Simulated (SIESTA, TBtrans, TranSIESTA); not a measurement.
# Transport through In chain with one H atom in line, part 4 of 4

Wanted: T(E) and the current-voltage curve of In chain with one H atom in line. The current runs along the third cell vector; the first and last atoms are layers of the leads.

SIESTA 5.4.2, TranSIESTA 5.4.2 and TBtrans 5.4.2; PBE, numerical atomic orbitals (SZP), PseudoDojo norm-conserving files converted to PSML; Green functions with half-infinite leads (the session's first sound run).

So far, transmission at the Fermi level: step 4 (transmission at zero bias, case first run) 2.81; step 6 (bias 0.1 V) 2.78; step 8 (bias 0.2 V) 2.47; step 10 (bias 0.4 V) 0.842.

### Step 13. Transmission and current under bias, bias 0.7 V

This step: PBE, numerical atomic orbitals (SZP), PseudoDojo norm-conserving files converted to PSML; open system by non-equilibrium Green functions (TBtrans 5.4.2).

TBT.fdf reads:

```
TS.Voltage 0.7 eV
%block TBT.k
  1 0 0 0.0
  0 1 0 0.0
  0 0 1 0.0
%endblock TBT.k
%block TBT.Contour.line
  from -2.0125 eV to 2.0125 eV
  delta 0.025 eV
  method mid-rule
%endblock TBT.Contour.line
TBT.T.Bulk true
TBT.DOS.Gf true
TBT.T.Eig 3
TBT.Elecs.Eta 0.0001 eV
TBT.DOS.A true
TBT.Current.Orb true
%include DEV.fdf
```

The run is started by

```bash
$ OMP_NUM_THREADS=1 mpirun -n 2 tbtrans TBT.fdf > main.tbt0.7.out
```

Output:

```text
[set-up: chosen lines alone; mixer, timer, moment and ruler lines and repeats of a warning are left out throughout]
                           *  WELCOME TO TBtrans  *
reinit: Reading from file TBT.fdf
reinit: System Label: DEV
tbt: Number of transport k-points = 1
tbt: Electronic temperature (reference)             =  300.0000 K
tbt: Voltage                                        =    0.7000 Volts
tbt:           >> Electrodes <<
tbt: >> Left
tbt:   Chemical shift                               =    0.350000 eV
tbt:   Electronic temperature                       =  300.000000 K
[...]
tbt:   Chemical shift                               =   -0.350000 eV
tbt:   Electronic temperature                       =  300.000000 K
tbt:   Electrode self-energy imaginary Eta          =  0.1000E-03 eV
ts:              >> TBtrans contour <<
 Left principal cell is perfect!
 Right principal cell is perfect!
Region (5): [A]-device
  [ 4 -- 8 ]
  [ 1 -- 3 ]
  [ 4 -- 5 ]
  [ 9 -- 11 ]
  [ 7 -- 8 ]
Region (2): [TRI] device region
tbt: [memory] sum of electrode and sparse: 471.094 kB
tbt: Estimated file size of DEV.TBT.nc: 2.120 MB
[...]
Currents (ensure entire Fermi function window):
Left -> Right, V [V] / I [A]: 0.700000     V / 0.297917E-04 A
Left -> Right, V [V] / P [W]: 0.700000     V / -.838930E-05 W
```

Run time: 1.4 s. Hardware: 2 MPI ranks of Arm Neoverse V1, shared host; peak memory 0.18 GiB.

One spin; bias 0.7 V; set to 0 where a lead has no channel. Transmission against energy, zero at the mean Fermi level:

energy (eV), transmission and a bar:
```
   -2.000       0.00 
   -1.800       0.00 
   -1.600       0.61 ######
   -1.400       0.00 
   -1.200       0.00 
   -1.000       0.00 
   -0.800       0.53 #####
   -0.600       0.71 #######
   -0.400       0.79 ########
   -0.200       0.84 #########
    0.000       0.86 #########
    0.200       1.34 ##############
    0.400       2.36 ########################
    0.600       2.65 ###########################
    0.800       2.83 #############################
    1.000       2.90 ##############################
    1.050       2.90 ##############################
    1.200       2.88 ##############################
    1.400       2.80 #############################
    1.600       2.69 ############################
    1.800       2.58 ###########################
    2.000       2.47 #########################
```

The current is 59.6 μA for both spins, so I/V is 1.10 G0. TBtrans prints one spin, half of that. It rests on the potential of the step before, which overshoots the leads' levels, so it shares that doubt.

### Step 14. The series together

Results by setting:

```csv
bias (V),"current (A, both spins)"
0.1,2.11e-5
0.2,3.25e-5
0.4,4.14e-5
0.7,5.96e-5
```

The runs together. The transmission by energy, zero at the mean Fermi level:

```csv
energy (eV),0.1,0.2,0.4,0.7
-2.000,0.355,0,0,0
-1.800,0,0,0,0
-1.600,0,0,0,0.615
-1.400,0,0,0,0
-1.200,0.0797,0,0,0
-1.000,0.464,0.448,0.348,0
-0.800,0.612,0.611,0.604,0.531
-0.600,0.695,0.700,0.710,0.713
-0.400,0.749,0.755,0.771,0.791
-0.200,0.787,0.794,0.813,0.835
0.000,2.78,2.47,0.842,0.864
0.200,2.81,2.72,2.39,1.34
0.300,2.82,2.74,2.51,2.11
0.400,2.81,2.75,2.58,2.36
0.600,2.80,2.75,2.68,2.65
0.800,2.79,2.77,2.77,2.83
1.000,2.77,2.79,2.83,2.90
1.050,2.77,2.79,2.84,2.90
1.150,2.76,2.79,2.85,2.89
1.175,2.75,2.79,2.85,2.89
1.200,2.75,2.79,2.85,2.88
1.400,2.73,2.78,2.83,2.80
1.600,2.71,2.75,2.77,2.69
1.800,2.69,2.71,2.70,2.58
2.000,2.66,2.67,2.62,2.47
```

### Step 15. Current against voltage, case first run

This step: PBE, numerical atomic orbitals (SZP), PseudoDojo norm-conserving files converted to PSML; open system by non-equilibrium Green functions (SIESTA post-processed).

The currents of all voltages are gathered, beside the estimate that a fixed zero-bias T(E) would give.

Table of current through one cell, both spins by bias:

```csv
bias (V),self-consistent (μA),from the zero-bias transmission (μA)
0.000,0,0
0.100,21.1,21.7
0.200,32.5,43.2
0.400,41.4,80.3
0.700,59.6,123
```

### Step 16. The junction at zero bias: split = 0.1

This step: PBE, numerical atomic orbitals (SZP), PseudoDojo norm-conserving files converted to PSML; open system by non-equilibrium Green functions (TranSIESTA 5.4.2).

Changed here: split 0.1. The split norm shapes the second zeta. The electrode was run again at this level first.

DEV.fdf reads:

```
SystemLabel DEV
NumberOfAtoms 11
NumberOfSpecies 2
%block ChemicalSpeciesLabel
  1 49 In
  2 1 H
%endblock ChemicalSpeciesLabel
LatticeConstant 1.0 Ang
%block LatticeVectors
  9.000000 0.000000 0.000000
  0.000000 9.000000 0.000000
  0.000000 0.000000 29.944400
%endblock LatticeVectors
AtomicCoordinatesFormat Ang
%block AtomicCoordinatesAndAtomicSpecies
  4.500000 4.500000 1.475000 1
  4.500000 4.500000 4.425000 1
  4.500000 4.500000 7.375000 1
  4.500000 4.500000 10.325000 1
  4.500000 4.500000 13.275000 1
  4.500000 4.500000 14.972200 2
  4.500000 4.500000 16.669400 1
  4.500000 4.500000 19.619400 1
  4.500000 4.500000 22.569400 1
  4.500000 4.500000 25.519400 1
  4.500000 4.500000 28.469400 1
%endblock AtomicCoordinatesAndAtomicSpecies
XC.Functional GGA
XC.Authors PBE
PAO.BasisSize SZP
PAO.EnergyShift 0.01 Ry
PAO.SplitNorm 0.1
Mesh.Cutoff 250 Ry
ElectronicTemperature 300 K
Spin non-polarized
MaxSCFIterations 200
SCF.MustConverge true
SCF.DM.Tolerance 0.002
SCF.H.Tolerance 0.03 eV
TS.SCF.DM.Tolerance 0.0001
TS.SCF.H.Tolerance 2.205e-04 Ry
SCF.Mixer.Method Pulay
SCF.Mixer.Weight 0.1
SCF.Mixer.History 10
WriteMullikenPop 1
%block kgrid.MonkhorstPack
  1 0 0 0.0
  0 1 0 0.0
  0 0 6 0.0
%endblock kgrid.MonkhorstPack
%block TS.Elecs
  Left
  Right
%endblock TS.Elecs
%block TS.Elec.Left
  HS ELEC.TSHS
  DM-init bulk
  chemical-potential Left
  semi-inf-direction -A3
  electrode-position 1
  bulk true
  Eta 0.0001 eV
  Out-of-core true
  tbt.Out-of-core false
%endblock TS.Elec.Left
%block TS.Elec.Right
  HS ELEC.TSHS
  DM-init bulk
  chemical-potential Right
  semi-inf-direction +A3
  electrode-position end -1
  bulk true
  Eta 0.0001 eV
  Out-of-core true
  tbt.Out-of-core false
%endblock TS.Elec.Right
%block TS.ChemPots
  Left
  Right
%endblock TS.ChemPots
%block TS.ChemPot.Left
  mu V/2
  contour.eq
    begin
      C-Left
      T-Left
    end
%endblock TS.ChemPot.Left
%block TS.Contour.C-Left
  part circle
  from -40.0 eV + V/2 to -10 kT + V/2
  points 25
  method g-legendre
%endblock TS.Contour.C-Left
%block TS.Contour.T-Left
  part tail
  from prev to inf
  points 10
  method g-fermi
%endblock TS.Contour.T-Left
%block TS.ChemPot.Right
  mu -V/2
  contour.eq
    begin
      C-Right
      T-Right
    end
%endblock TS.ChemPot.Right
%block TS.Contour.C-Right
  part circle
  from -40.0 eV - V/2 to -10 kT - V/2
  points 25
  method g-legendre
%endblock TS.Contour.C-Right
%block TS.Contour.T-Right
  part tail
  from prev to inf
  points 10
  method g-fermi
%endblock TS.Contour.T-Right
TS.Elecs.Neglect.Principal true
TS.Contours.Eq.Pole 2.5 eV
%block TS.Contours.nEq
  neq
%endblock TS.Contours.nEq
%block TS.Contour.nEq.neq
  part line
  from -|V|/2 - 5 kT to |V|/2 + 5 kT
  delta 0.02 eV
  method mid-rule
%endblock TS.Contour.nEq.neq
SaveElectrostaticPotential true
DM.UseSaveDM true
SolutionMethod transiesta
TS.Voltage 0 eV
TS.SCF.dQ.Converge false
TS.Contours.nEq.Eta 0.005 eV
```

The run is started by

```bash
$ OMP_NUM_THREADS=1 mpirun -n 2 siesta DEV.fdf > main.v0.scf0.out
```

Output:

```text
[...]
initatomlists: Number of atoms, orbitals, and projectors:     11   144   185
siesta: k-grid: Number of k-points = 4
ts: Voltage                                         =    0.0000 Volts
Attempting to read DM, EDM from TSDE file... Failed...
Attempting to read DM from file... Failed...
InitMesh: MESH = 90 x 90 x 288 = 2332800
[...]
iscf     Eharris(eV)        E_KS(eV)     FreeEng(eV)     dDmax    Ef(eV) dHmax(eV)
[...]
ts-scf:    9   -22499.013307   -22499.076087   -22499.076087  0.001634 -3.455735  0.039657
[...]
ts-q:    52.383    38.363     0.628    38.363     0.628  0.291E-02
ts-scf:   12   -22499.094873   -22499.096592   -22499.096592  0.000036 -3.455735  0.002311
[...]
SCF Convergence by DM+H criterion
max |DM_out - DM_in|         :     0.0000355422
max |H_out - H_in|      (eV) :     0.0023109757
     Q(TS) - Q(dev)          :     0.0029051678
SCF cycle converged after 12 iterations
Total charge                  [Q]  :    131.00291
Excess charge                [dQ]  :  2.90517E-03
siesta:         Total =  -18071.508499
siesta:         Fermi =      -3.455735
dhscf: Vacuum level (max, mean) =    0.006126   -0.021718 eV
Job completed
```

The job ended after 39 s (2 MPI ranks; peak memory 0.75 GiB).

Numbers from this step:

```yaml
excess_charge_of_the_open_region: 0.00291 e
```

The open region is not held to a fixed charge; it ends 0.0029 electron over neutrality, which is small. The largest force on an atom between the electrode layers and over 3 Å from them is 2.6 eV/Å, so this geometry lies well off its minimum at this level.

### Step 17. T(E) at 0 V: split = 0.1

This step: PBE, numerical atomic orbitals (SZP), PseudoDojo norm-conserving files converted to PSML; open system by non-equilibrium Green functions (TBtrans 5.4.2).

TBT.fdf: that of step 13 with these lines changed.

```diff
@@ -1,2 +1,2 @@
-TS.Voltage 0.7 eV
+TS.Voltage 0 eV
 %block TBT.k
```

The run is started by

```bash
$ OMP_NUM_THREADS=1 mpirun -n 2 tbtrans TBT.fdf > main.v0.tbt0.out
```

Output:

```text
[set-up: chosen lines alone; mixer, timer, moment and ruler lines and repeats of a warning are left out throughout]
                           *  WELCOME TO TBtrans  *
reinit: Reading from file TBT.fdf
reinit: System Label: DEV
tbt: Number of transport k-points = 1
tbt: Electronic temperature (reference)             =  300.0000 K
tbt: No applied bias
tbt:           >> Electrodes <<
tbt: >> Left
tbt:   Chemical shift                               =    0.000000 eV
tbt:   Electronic temperature                       =  300.000000 K
[...]
tbt:   Chemical shift                               =    0.000000 eV
tbt:   Electronic temperature                       =  300.000000 K
tbt:   Electrode self-energy imaginary Eta          =  0.1000E-03 eV
ts:              >> TBtrans contour <<
 Left principal cell is perfect!
 Right principal cell is perfect!
Region (5): [A]-device
  [ 4 -- 8 ]
  [ 1 -- 3 ]
  [ 4 -- 5 ]
  [ 9 -- 11 ]
  [ 7 -- 8 ]
Region (2): [TRI] device region
tbt: [memory] sum of electrode and sparse: 471.094 kB
tbt: Estimated file size of DEV.TBT.nc: 2.120 MB
[...]
Currents (ensure entire Fermi function window):
Left -> Right, V [V] / I [A]:  0.00000     V /  0.00000     A
Left -> Right, V [V] / P [W]:  0.00000     V /  0.00000     W
```

Elapsed: 1.4 s, on 2 MPI ranks; peak memory 0.19 GiB.

Numbers from this step:

| Item | Value |
| --- | --- |
| transmission at the Fermi level | 2.813 |

One spin; set to 0 where a lead has no channel. Table of transmission by energy, zero at the Fermi level:

```csv
energy (eV),transmission
-2.000,0.563
-1.900,0
-1.800,0
-1.700,0
-1.600,0
-1.500,0
-1.400,0
-1.300,0
-1.200,0.162
-1.100,0.350
-1.000,0.470
-0.900,0.552
-0.800,0.613
-0.700,0.658
-0.600,0.695
-0.500,0.724
-0.400,0.748
-0.300,0.768
-0.200,0.785
-0.100,2.80
0.000,2.81
0.100,2.82
0.200,2.83
0.275,2.83
0.300,2.83
0.400,2.82
0.500,2.82
0.600,2.81
0.700,2.80
0.800,2.79
0.900,2.78
1.000,2.77
1.100,2.76
1.200,2.74
1.300,2.73
1.400,2.72
1.500,2.71
1.600,2.70
1.700,2.69
1.800,2.68
1.900,2.67
2.000,2.65
```

The conductance is 2.81 G0, within 0.5 % of that of the case first run. The largest eigenchannels at the Fermi level pass 1.00, 1.00 and 0.81.

### Step 18. Current against voltage, case split 0.1

This step: PBE, numerical atomic orbitals (SZP), PseudoDojo norm-conserving files converted to PSML; open system by non-equilibrium Green functions (SIESTA post-processed).

The current through one cell, both spins by bias:

```csv
bias (V),self-consistent (μA),from the zero-bias transmission (μA)
0.0000,0,0
0.1000,21.1,21.7
0.2000,32.5,43.2
```

### Step 19. Outcome

| Item | Value |
| --- | --- |
| conductance, first run | 2.81 G₀ |
| conductance, split 0.1 | 2.81 G₀ |
| current at 0.7 V, first run | 59.6 μA |
| current at 0.2 V, split 0.1 | 32.5 μA |

What this shows: The junction conducts 2.81 G0 at zero bias and carries 59.6 μA at 0.7 V. In the case first run the junction passes 94 % of what the lead's channels allow, close to ballistic. At 0.7 V the self-consistent current is 0.48 times what the zero-bias transmission gives. Under bias the potential overshoots the leads' levels inside the junction. The geometry stands as built, unrelaxed; at zero bias the first case bears forces up to 2.6 eV/Å on atoms away from the electrode layers. The leads are evenly spaced chains of single atoms, an idealisation: real ones can dimerise or buckle, and some carry moments. Of the session's 20 records, 5 are not shown: repeated electrode runs and relaxations, cycles of the same form as earlier ones, some side tests of settings, or summaries that rest on unsound runs.

[Logs are printed without paths, hosts, clocks, repeated set-up lines and the standing remarks that a program may print on its own settings, such as how far it seeks lower states.]

[Hosts, paths, dates, database ids (printed as entryN), source tags and the programs' standing remarks are cut or masked in the printed files.]

[The hand estimate by Mott's formula is printed only where it lies within 25 % of the full integral.]
